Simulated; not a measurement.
# Thickness series of a NbC/AlN/NbC junction, part 3 of 6

Aim: the conductance of NbC/AlN/NbC junctions as the barrier thickens. Both electrodes are NbC rock salt(111); the barrier is AlN wurtzite(0001) (whole bilayers). In the first transport cell, after relaxation, the nearest pair of electrode and barrier is C–N at 3.19 Å, at a slant, too long for a bond, at the lower face and C–Al at 2.06 Å, along the normal, at the upper one. A gap without bonds adds to the barrier. All share a net of side 3.182 Å, which strains the lower electrode by +0.0 % and the barrier by +1.7 %, against typed lattice constants near PBE's. The first steps treat the bulk electrodes alone.

PBE DFT, plane waves, PAW files (the session's first sound run).

So far. Step 3 (Relaxation): The largest force component on a free atom ends at 0.036 eV/Å. At one or more of this run's solves the program warned of density in the dipole ramp over its bound, where dipole, forces and levels can be off.

## 4. The open system: T(E)

This step: PBE DFT, plane waves, PAW files; ballistic transmission by layer matching between semi-infinite leads.

System of this step: NbC/AlN/NbC. The cell holds 38 atoms: 16 C, 14 Nb, 4 N and 4 Al. Cell: a = 3.182 Å, b = 3.182 Å, c = 61.908 Å, α = 90.0°, β = 90.0°, γ = 120.0°. Regions: left electrode, 15 atoms (8 C and 7 Nb); barrier, 8 atoms (4 N and 4 Al); right electrode, 15 atoms (8 C and 7 Nb). Vacuum lies along c.

The relaxed core is set between ideal electrode layers (this cell holds 8 atomic planes between the electrodes; where that differs from the relaxed slab, whole periods were copied in or cut out without a new relaxation), which the solver continues as semi-infinite leads. A wide energy window on a coarse mesh (12×12) shows where the Fermi level lies against the barrier's bands; the projected density of states shows how far the metals' states reach in.

input.yaml

```yaml
crystal:
  lattice:
    - [3.182, 0.0, 0.0]
    - [-1.591, 2.7556928348, 0.0]
    - [0.0, 0.0, 61.9079142359]
  atoms:
    - { symbol: C, position: [0.66666667, 0.33333333, 0.1130711652] }
    - { symbol: Nb, position: [0.0, 0.0, 0.1339341807] }
    - { symbol: C, position: [0.33333333, 0.66666667, 0.1547971961] }
    - { symbol: Nb, position: [0.66666667, 0.33333333, 0.1756602116] }
    - { symbol: C, position: [0.0, 0.0, 0.1965232271] }
    - { symbol: Nb, position: [0.33333333, 0.66666667, 0.2173862425] }
    - { symbol: C, position: [0.66666667, 0.33333333, 0.238249258] }
    - { symbol: Nb, position: [0.0, 0.0, 0.2591122734] }
    - { symbol: C, position: [0.33333333, 0.66666667, 0.2799752889] }
    - { symbol: Nb, position: [0.66666667, 0.33333333, 0.3008383043] }
    - { symbol: C, position: [0.0, 0.0, 0.3217013198] }
    - { symbol: Nb, position: [0.33333333, 0.66666667, 0.3425643352] }
    - { symbol: C, position: [0.66666667, 0.33333333, 0.3634273507] }
    - { symbol: Nb, position: [0.0, 0.0, 0.3842903662] }
    - { symbol: C, position: [0.33333333, 0.66666667, 0.400154481] }
    - { symbol: "N", position: [0.66666667, 0.33333333, 0.4421884833] }
    - { symbol: Al, position: [0.0, 0.0, 0.4464239356] }
    - { symbol: "N", position: [0.0, 0.0, 0.478833166] }
    - { symbol: Al, position: [0.66666667, 0.33333333, 0.4860972517] }
    - { symbol: "N", position: [0.66666667, 0.33333333, 0.5176776478] }
    - { symbol: Al, position: [0.0, 0.0, 0.5260064344] }
    - { symbol: "N", position: [0.0, 0.0, 0.5573901053] }
    - { symbol: Al, position: [0.66666667, 0.33333333, 0.5660934056] }
    - { symbol: C, position: [0.66666667, 0.33333333, 0.5994330673] }
    - { symbol: Nb, position: [0.0, 0.0, 0.6157096338] }
    - { symbol: C, position: [0.33333333, 0.66666667, 0.6365726493] }
    - { symbol: Nb, position: [0.66666667, 0.33333333, 0.6574356648] }
    - { symbol: C, position: [0.0, 0.0, 0.6782986802] }
    - { symbol: Nb, position: [0.33333333, 0.66666667, 0.6991616957] }
    - { symbol: C, position: [0.66666667, 0.33333333, 0.7200247111] }
    - { symbol: Nb, position: [0.0, 0.0, 0.7408877266] }
    - { symbol: C, position: [0.33333333, 0.66666667, 0.761750742] }
    - { symbol: Nb, position: [0.66666667, 0.33333333, 0.7826137575] }
    - { symbol: C, position: [0.0, 0.0, 0.8034767729] }
    - { symbol: Nb, position: [0.33333333, 0.66666667, 0.8243397884] }
    - { symbol: C, position: [0.66666667, 0.33333333, 0.8452028039] }
    - { symbol: Nb, position: [0.0, 0.0, 0.8660658193] }
    - { symbol: C, position: [0.33333333, 0.66666667, 0.8869288348] }
kpoints:
  mp_grid: { grid: [12, 12, 1] }
scf:
  occupations: { method: fermi_dirac, width: 0.1 }
  max_iter: 150
hamiltonian:
  xc: pbe
output:
  transmission:
    kmesh: [12, 12]
    e_range: [-2, 3]
    de: 0.1
    leads: [[6, 8], [30, 32]]
  dos: { projected: true, e_range: [-6, 5], de: 0.05 }
  write_potential: true
  write_density: true
  volumetric_format: npy
  elf: true
```

On the command line:

```
$ dft run input.yaml --threads 4 --pin off --max-ram 10240MiB --backend cpu --events-out ev --progress --plain --runs-dir out
```

Numbers of over 12 decimals in the logs are rounded to 6 here.

Log:

```text
[...]
Crystal: 38 atoms, lattice volume = 542.847 Å³
Basis set: ecut = 420 eV, 10695 PW (Γ)
Bands: 177, of which v1, the nominal top of the filled ones, is band 139 counted from 1 (138 counted from 0)
Symmetry: 6 space group operations
[...]
k-points: 19 of 144 (time reversal used)
[...]
SCF iter   1: F=—  HF=-71447.116500 eV  |F-HF|=—  |Δ(HF+E_count)|=         —  Δρ=1.88e-2  dr2=3.95e2  ethr=1.77e-3  ⟨swp⟩=8.1  Hψ=16048  notcnv=0  defer=10
[...]
SCF iter  17: F=-71445.737094 eV  HF=-71445.737094 eV  |F-HF|=1.75e-8  |Δ(HF+E_count)|=   3.38e-9  Δρ=1.18e-6  dr2=2.08e-8  ethr=3.60e-11  ⟨swp⟩=9.1  Hψ=10521  notcnv=0
SCF 1 converged in 17 iterations: F = -71445.737094 eV  dr2 = 2.08e-8
[...]
transmission: 108 of 1064 steps passed
transmission: 216 of 1064 steps passed
[...]
transmission: 1064 of 1064 steps passed
WARN: The output density's exchange-correlation potential varies sharply where the density is thin. Do not read a vacuum level from v_tot or v_xc, or from such a field of the output density. On a cell that repeats whose density bears no net charge and no dipole along the vacuum's axis use v_es (v_loc + v_h of the components); under efield.dipole_correction with no amplitude use v_es + v_field, which holds any externa [...]
SCF converged after 17 iterations
Free energy (F): -71445.737094 eV
[...]
Internal energy: -71445.218895 eV  (E = F + TS)
E sigma→0 (E₀):  -71445.477995 eV
Entropy (-TS):   -0.518199 eV (-13.637 meV/atom)
Fermi energy:    10.545173 eV
[...]
--- Band table (eV; the first three rows and the last of 19) ---
  k-point 0: bands = [... 135 lower, 10.0929, 10.0929, 10.2237, 10.4958, 10.5393, 10.5393, 10.5910, 10.5910, ... 34 higher]
  k-point 1: bands = [... 135 lower, 10.0756, 10.1097, 10.3524, 10.3948, 10.5406, 10.7439, 10.7850, 10.7885, ... 34 higher]
  k-point 2: bands = [... 135 lower, 9.8579, 9.9556, 10.1522, 10.1648, 10.4700, 10.5494, 10.6616, 10.7117, ... 34 higher]
  k-point 18: bands = [... 135 lower, 10.3874, 11.3763, 11.3787, 11.3830, 11.3857, 11.3967, 11.3972, 11.7588, ... 34 higher]
--- Transmission ---
  basis      : 85 plane waves across, 56 finite elements along
  points     : 19, standing for a mesh of 12 x 12
  energies   : 51 from -2.000000 to 3.000000 eV about the Fermi level, 0.100000 eV apart; the leads are filled to 0.000000 eV, and channels, transmission and decay are at 0.000000 eV
  crystal 0  : Nb1C1, at the sites [6, 8], period 2.5832 Å, over 18.08 Å; its Hamiltonian steps by up to 64.2 meV: too much for a lead, lay more layers or, if its atoms are ordered, name the step of that order
    offset         : up to 0.0000 Å between an atom of the period and one for which it stands
    channels       : 1.333333e0 a spin
    conductance    : none, the energies end too early or step too widely for 300 K: set another output.transmission.e_range or a lower de, or, where they end at an eighth of basis.ecutwfc, a higher one
    slowest decay  : 0.3219 /Å at (0.3333, 0.3333)
[...]
channels       : 1.333333e0 a spin
[...]
slowest decay  : 0.3235 /Å at (0.3333, 0.3333)
  junction   : crystal 0 to crystal 1, 15.93 to 45.75 Å
    transmission   : 1.820241e-2 a spin
[...]
```

Elapsed: 3.5 min, on 4 threads of Arm Neoverse V1, shared host; peak memory 3.3 GiB; 14 min of CPU time.

Reading the cycles: dr2 is the Hartree energy of the density residual (eV), the measure of convergence; HF is the Harris–Foulkes estimate of the energy, which meets the free energy F at convergence.

This step gave:

| Property | Result |
| --- | --- |
| free energy | -71445.7371 eV |
| Fermi energy | 10.55 eV |
| level to which the leads are filled | 0 eV from the Fermi level |
| transmission at the Fermi level (a spin, zone mean) | 0.01820 |
| channels of the lower lead | 1.333 |
| channels of the upper lead | 1.333 |
| potential step in the lower lead | 64.2 meV |
| potential step in the upper lead | 14.9 meV |

One spin. The transmission, zone mean by energy, zero at the Fermi level:

energy (eV), log10 transmission, zone mean and a bar from the least value:
```
    -2.00       -1.2 ##########################
    -1.80       -1.0 ############################
    -1.70       -0.8 ##############################
    -1.50       -0.8 ##############################
    -1.30       -0.9 ############################
    -1.00       -0.8 ##############################
    -0.80       -1.5 #######################
    -0.60       -2.0 ##################
    -0.30       -1.9 ####################
    -0.20       -1.3 #########################
    -0.10       -1.5 ########################
     0.00       -1.7 #####################
     0.10       -1.2 ##########################
     0.40       -2.6 #############
     0.60       -2.8 ############
     0.90       -3.0 ##########
     1.10       -3.2 ########
     1.30       -3.5 #####
     1.60       -3.8 ###
     1.80       -3.9 ##
     2.00       -4.1 
     2.30       -4.1 
     2.50       -4.1 
     2.80       -3.9 #
     3.00       -3.8 ###
```

One spin. The open channels, zone mean by energy, zero at the Fermi level:

| energy (eV) | lower lead | upper lead |
| --- | --- | --- |
| -2.00 | 0.417 | 0.417 |
| -1.90 | 0.375 | 0.375 |
| -1.70 | 0.417 | 0.417 |
| -1.60 | 0.375 | 0.375 |
| -1.50 | 0.5 | 0.5 |
| -1.30 | 0.569 | 0.569 |
| -1.20 | 0.646 | 0.646 |
| -1.10 | 0.771 | 0.771 |
| -0.90 | 0.938 | 0.938 |
| -0.80 | 0.965 | 0.965 |
| -0.60 | 1.09 | 1.09 |
| -0.50 | 1.01 | 1.01 |
| -0.40 | 1.01 | 1.01 |
| -0.20 | 1.21 | 1.21 |
| -0.10 | 1.25 | 1.25 |
| 0.00 | 1.33 | 1.33 |
| 0.20 | 1.38 | 1.38 |
| 0.30 | 1.38 | 1.38 |
| 0.40 | 1.39 | 1.39 |
| 0.60 | 1.39 | 1.39 |
| 0.70 | 1.64 | 1.64 |
| 0.80 | 1.64 | 1.64 |
| 1.00 | 1.76 | 1.76 |
| 1.10 | 1.76 | 1.76 |
| 1.20 | 1.81 | 1.81 |
| 1.40 | 1.56 | 1.56 |
| 1.50 | 1.72 | 1.68 |
| 1.60 | 1.81 | 1.81 |
| 1.80 | 2.26 | 2.26 |
| 1.90 | 2.51 | 2.51 |
| 2.10 | 2.44 | 2.45 |
| 2.20 | 1.98 | 1.98 |
| 2.30 | 1.98 | 1.98 |
| 2.50 | 1.65 | 1.65 |
| 2.60 | 1.56 | 1.56 |
| 2.70 | 1.35 | 1.35 |
| 2.90 | 1.23 | 1.23 |
| 3.00 | 1.35 | 1.35 |

Transmission over k1 and k2. At 0.0000 eV from the Fermi level.

Ten even steps from '0' (0.000) to '9' (0.320):
```
000000000000
000000000000
000200200000
000000000000
000003300000
000203930200
000000330000
000000000000
000000200200
000000000000
000000000000
000000000000
```
Columns: k1 (b1) from -0.5 to 0.417; rows upwards: k2 (b2) from -0.5 to 0.417.

Open channels of the lower lead over k1 and k2. At 0.0000 eV from the Fermi level.

Values, 12 rows by 12 columns:
```
1.00 1.00 1.00 2.00 2.00 1.00 1.00 1.00 1.00 1.00 1.00 1.00
1.00 1.00 1.00 2.00 1.00 2.00 1.00 1.00 1.00 1.00 0.00 1.00
2.00 2.00 2.00 1.00 1.00 1.00 1.00 2.00 2.00 2.00 1.00 1.00
1.00 2.00 1.00 1.00 2.00 2.00 2.00 1.00 1.00 2.00 1.00 1.00
1.00 1.00 2.00 1.00 2.00 2.00 2.00 2.00 1.00 2.00 1.00 1.00
1.00 1.00 1.00 1.00 2.00 2.00 3.00 2.00 2.00 1.00 1.00 1.00
1.00 1.00 1.00 2.00 1.00 2.00 2.00 2.00 2.00 1.00 2.00 1.00
1.00 1.00 1.00 2.00 1.00 1.00 2.00 2.00 2.00 1.00 1.00 2.00
2.00 1.00 1.00 2.00 2.00 2.00 1.00 1.00 1.00 1.00 2.00 2.00
1.00 1.00 0.00 1.00 1.00 1.00 1.00 2.00 1.00 2.00 1.00 1.00
1.00 1.00 1.00 1.00 1.00 1.00 1.00 1.00 2.00 2.00 1.00 1.00
1.00 1.00 1.00 2.00 1.00 1.00 1.00 1.00 1.00 2.00 1.00 1.00
```
Columns: k1 (b1) from -0.5 to 0.417; rows upwards: k2 (b2) from -0.5 to 0.417.

Projected DOS an atom over height of the atomic layer and energy from the Fermi level. Layers: C Nb C Nb C Nb C Nb C Nb C Nb C Nb C AlN AlN N Al N Al C Nb C Nb C Nb C Nb C Nb C Nb C Nb C; projections on atoms miss part of the total, and the computed bands can run out at the top of the range; a column is the mean of 3 neighbouring layers, the last of those left over.

Ten even steps from '0' (0.00 states/eV) to '9' (1.96 states/eV), each cell a mean:
```
363520036363
253510035352
132310023231
131310013231
132210013231
121210012121
321122012123
311141021113
211142031112
310124121013
200014320001
100004210001
211113210112
311133221113
111122221111
332342232233
454552154454
399931159993
266522135662
022212212221
122213322221
122201112220
```
Columns: height of the atomic layer (Å) from 8.29 to 53.6 (not evenly spaced); rows upwards: energy from the Fermi level (eV) from -6 to 2.45.

Electrostatic potential energy in the ca plane at fractional y = 0.000, with atoms of Nb and C and Al and N within 0.2 Å of it. With pseudopotentials it is smooth inside the atoms' cores, unlike the true potential.

Ten even steps from '0' (-55 eV) to '9' (14 eV), each cell a mean:
```
77861279998788787315999997300158999996116999
78998899999777799878999998633579999998778989
99999989999999999998899999988899988788998878
99999888999999999988899999999999887678998767
99999889999999999998899999999999987778998777
89999999999888899999999999866789998889999888
78985589998777788547999998410268999997448999
87840069997788787103899997200048999984005999
```
Columns run along c (16.0 Å, from fractional 0.45 to 0.71 of the cell; values clipped at the 3rd and 97th percentile), rows up along a (3.2 Å). Atoms in or near the plane, at fractional coordinates: N at (0.48, 0.00), Al at (0.53, 0.00), N at (0.56, 0.00), Nb at (0.62, 0.00), C at (0.68, 0.00).

ELF in the ca plane at fractional y = 0.000, with atoms of Nb and C and Al and N within 0.2 Å of it. It is the smooth field of the valence electrons, not physical close to the nuclei.

Values, 5 rows by 16 columns, each cell a mean:
```
0.61 0.57 0.20 0.31 0.66 0.32 0.11 0.17 0.09 0.64 0.68 0.39 0.18 0.10 0.74 0.69
0.49 0.25 0.26 0.44 0.29 0.51 0.22 0.46 0.58 0.28 0.64 0.26 0.56 0.46 0.34 0.64
0.24 0.22 0.32 0.61 0.31 0.73 0.26 0.49 0.65 0.14 0.26 0.20 0.63 0.52 0.13 0.27
0.64 0.34 0.24 0.35 0.43 0.39 0.19 0.40 0.44 0.40 0.76 0.31 0.47 0.35 0.49 0.76
0.46 0.63 0.20 0.33 0.57 0.36 0.10 0.09 0.04 0.71 0.52 0.41 0.09 0.08 0.78 0.54
```
Columns run along c (16.0 Å, from fractional 0.32 to 0.57 of the cell), rows up along a (3.2 Å). Atoms in or near the plane, at fractional coordinates: C at (0.32, 0.00), Nb at (0.38, 0.00), Al at (0.45, 0.00), N at (0.48, 0.00), Al at (0.53, 0.00), N at (0.56, 0.00).

Valence density in the ca plane at fractional y = 0.000, with atoms of Nb and C and Al and N within 0.2 Å of it. It is the smooth field of the valence electrons, not physical close to the nuclei.

Values in e/Å³, 5 rows by 16 columns, each cell a mean:
```
1.3 0.6 0.2 0.7 3.9 0.8 0.1 0.1 0.1 0.7 2.2 0.3 0.1 0.1 0.9 2.0
0.4 0.4 0.4 0.4 0.6 0.4 0.1 0.2 0.3 0.2 0.4 0.2 0.3 0.2 0.2 0.4
0.3 0.5 0.6 0.4 0.3 0.4 0.1 0.2 0.4 0.1 0.2 0.1 0.4 0.3 0.1 0.2
0.6 0.4 0.3 0.4 1.3 0.4 0.1 0.2 0.3 0.3 0.7 0.2 0.2 0.2 0.3 0.7
1.5 0.7 0.2 0.9 4.6 1.1 0.1 0.1 0.1 0.8 2.8 0.4 0.1 0.1 1.2 2.6
```
Columns run along c (16.0 Å, from fractional 0.32 to 0.57 of the cell), rows up along a (3.2 Å). Atoms in or near the plane, at fractional coordinates: C at (0.32, 0.00), Nb at (0.38, 0.00), Al at (0.45, 0.00), N at (0.48, 0.00), Al at (0.53, 0.00), N at (0.56, 0.00).

At the Fermi level the transmission is 0.018, as a zone mean for one spin on this coarse mesh. At the Fermi level the layers of this cell's barrier hold from 0.014 to 1.1 states an eV and atom. In the worse lead the potential repeats within 64 meV, which the program flags as too much for a lead, so G carries that doubt.

[end of part 3 of 6]

[Logs are printed without paths, hosts, clocks, repeated set-up lines and the standing remarks that a program may print on its own settings, such as how far it seeks lower states.]

[Hosts, paths, dates, database ids (printed as entryN), source tags and the programs' standing remarks are cut or masked in the printed files.]
